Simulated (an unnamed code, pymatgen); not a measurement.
# Indexing a powder pattern

The list is the powder pattern of one crystalline phase, taken with neutrons of λ = 1.909 Å. Its formula is Tl2PdF4. Its calculated density is 7.87 g/cm³.

Calculated pattern (pymatgen): kinematic powder neutron diffraction, constant wavelength, bound coherent scattering lengths of natural elements, Lorentz factor 1/(sin² θ cos θ), nuclear scattering alone, isotropic B of 0.87 Å² (Tl), 0.9 Å² (Pd) and 1.3 Å² (F). Listed are lines of intensity 0.1 or more between 5° and 90°.

| 2θ (°) | d (Å) | I |
| --- | --- | --- |
| 16.668 | 6.5854 | 19.4 |
| 26.711 | 4.1322 | 0.4 |
| 33.702 | 3.2927 | 2.8 |
| 35.977 | 3.0907 | 21.5 |
| 36.140 | 3.0773 | 52.5 |
| 40.043 | 2.7879 | 26.3 |
| 50.119 | 2.2535 | 16.0 |
| 50.244 | 2.2483 | 88.1 |
| 51.548 | 2.1951 | 33.8 |
| 52.037 | 2.1759 | 100.0 |
| 55.031 | 2.0661 | 7.5 |
| 59.440 | 1.9253 | 0.1 |
| 63.443 | 1.8154 | 3.5 |
| 64.568 | 1.7871 | 14.9 |
| 64.887 | 1.7792 | 15.3 |
| 67.102 | 1.7270 | 0.3 |
| 70.868 | 1.6464 | 12.2 |
| 75.147 | 1.5653 | 16.0 |
| 76.290 | 1.5454 | 68.1 |
| 76.685 | 1.5386 | 51.1 |
| 79.147 | 1.4983 | 4.0 |
| 82.222 | 1.4517 | 2.7 |
| 86.431 | 1.3939 | 2.3 |
| 87.733 | 1.3774 | 5.1 |
| 87.829 | 1.3762 | 23.0 |
| 89.756 | 1.3527 | 0.5 |

Q: What are the crystal system, the lattice parameters and the possible space groups?

The lines index on tetragonal axes, where 1/d² = (h² + k²)/a² + l²/c². Least squares over the listed lines gives 1/a² = 0.052801 and 1/c² = 0.005765 Å⁻².

| 2θ (°) | 1/d² obs | hkl | 1/d² calc |
| --- | --- | --- | --- |
| 16.668 | 0.02306 | 002 | 0.02306 |
| 26.711 | 0.05857 | 101 | 0.05857 |
| 33.702 | 0.09224 | 004 | 0.09223 |
| 35.977 | 0.10468 | 103 | 0.10468 |
| 36.140 | 0.10560 | 110 | 0.10560 |
| 40.043 | 0.12866 | 112 | 0.12866 |
| 50.119 | 0.19691 | 105 | 0.19692 |
| 50.244 | 0.19783 | 114 | 0.19784 |
| 51.548 | 0.20753 | 006 | 0.20753 |
| 52.037 | 0.21121 | 200 | 0.21121 |
| 55.031 | 0.23427 | 202 | 0.23426 |
| 59.440 | 0.26977 | 211 | 0.26977 |
| 63.443 | 0.30344 | 204 | 0.30344 |
| 64.568 | 0.31313 | 116 | 0.31313 |
| 64.887 | 0.31589 | 213 | 0.31589 |
| 67.102 | 0.33527 | 107 | 0.33527 |
| 70.868 | 0.36894 | 008 | 0.36893 |
| 75.147 | 0.40812 | 215 | 0.40812 |
| 76.290 | 0.41873 | 206 | 0.41873 |
| 76.685 | 0.42241 | 220 | 0.42241 |
| 79.147 | 0.44547 | 222 | 0.44547 |
| 82.222 | 0.47453 | 118 | 0.47454 |
| 86.431 | 0.51464 | 224 | 0.51465 |
| 87.733 | 0.52710 | 303 | 0.52709 |
| 87.829 | 0.52802 | 310 | 0.52801 |
| 89.756 | 0.54647 | 217 | 0.54647 |

Cell: a = 4.3519 Å, c = 13.1709 Å; volume 249.4 Å³.

All indices obey h+k+l=2n, so the lattice is body-centred (I). The space group sets no further condition on zones or rows. Absences alone leave I4, I-4, I4/m, I422, I4mm, I-4m2, I-42m and I4/mmm; intensities must choose among them.

Z = ρV/(1.6605 M) = 7.87 × 249.4/(1.6605 × 591.18) = 2.00, so Z = 2.

Structure used (Tl2PdF4, I4/mmm (no. 139)):

| site | atom | x | y | z |
| --- | --- | --- | --- | --- |
| 4e | Tl | 0 | 0 | 0.3587 |
| 2a | Pd | 0 | 0 | 0 |
| 4e | F | 0 | 0 | 0.1552 |
| 4c | F | 0 | 1/2 | 0 |

A made-up structure: cell and coordinates come from a PBEsol relaxation of a made-up starting structure.

What the underlying runs cost (Tl2PdF4), all on 4 threads of Intel Xeon at 2.60GHz (Ice Lake), shared host:

| program | run | level | atoms | k-mesh | cutoff | wall time |
| --- | --- | --- | --- | --- | --- | --- |
| pymatgen | neutron powder pattern | – | – | – | – | 1.4 s |
| unnamed code | cell relaxation | PBEsol | 7 | 9×9×9 | 420 eV | 44 s |

[A formula made up here can match a known compound.]
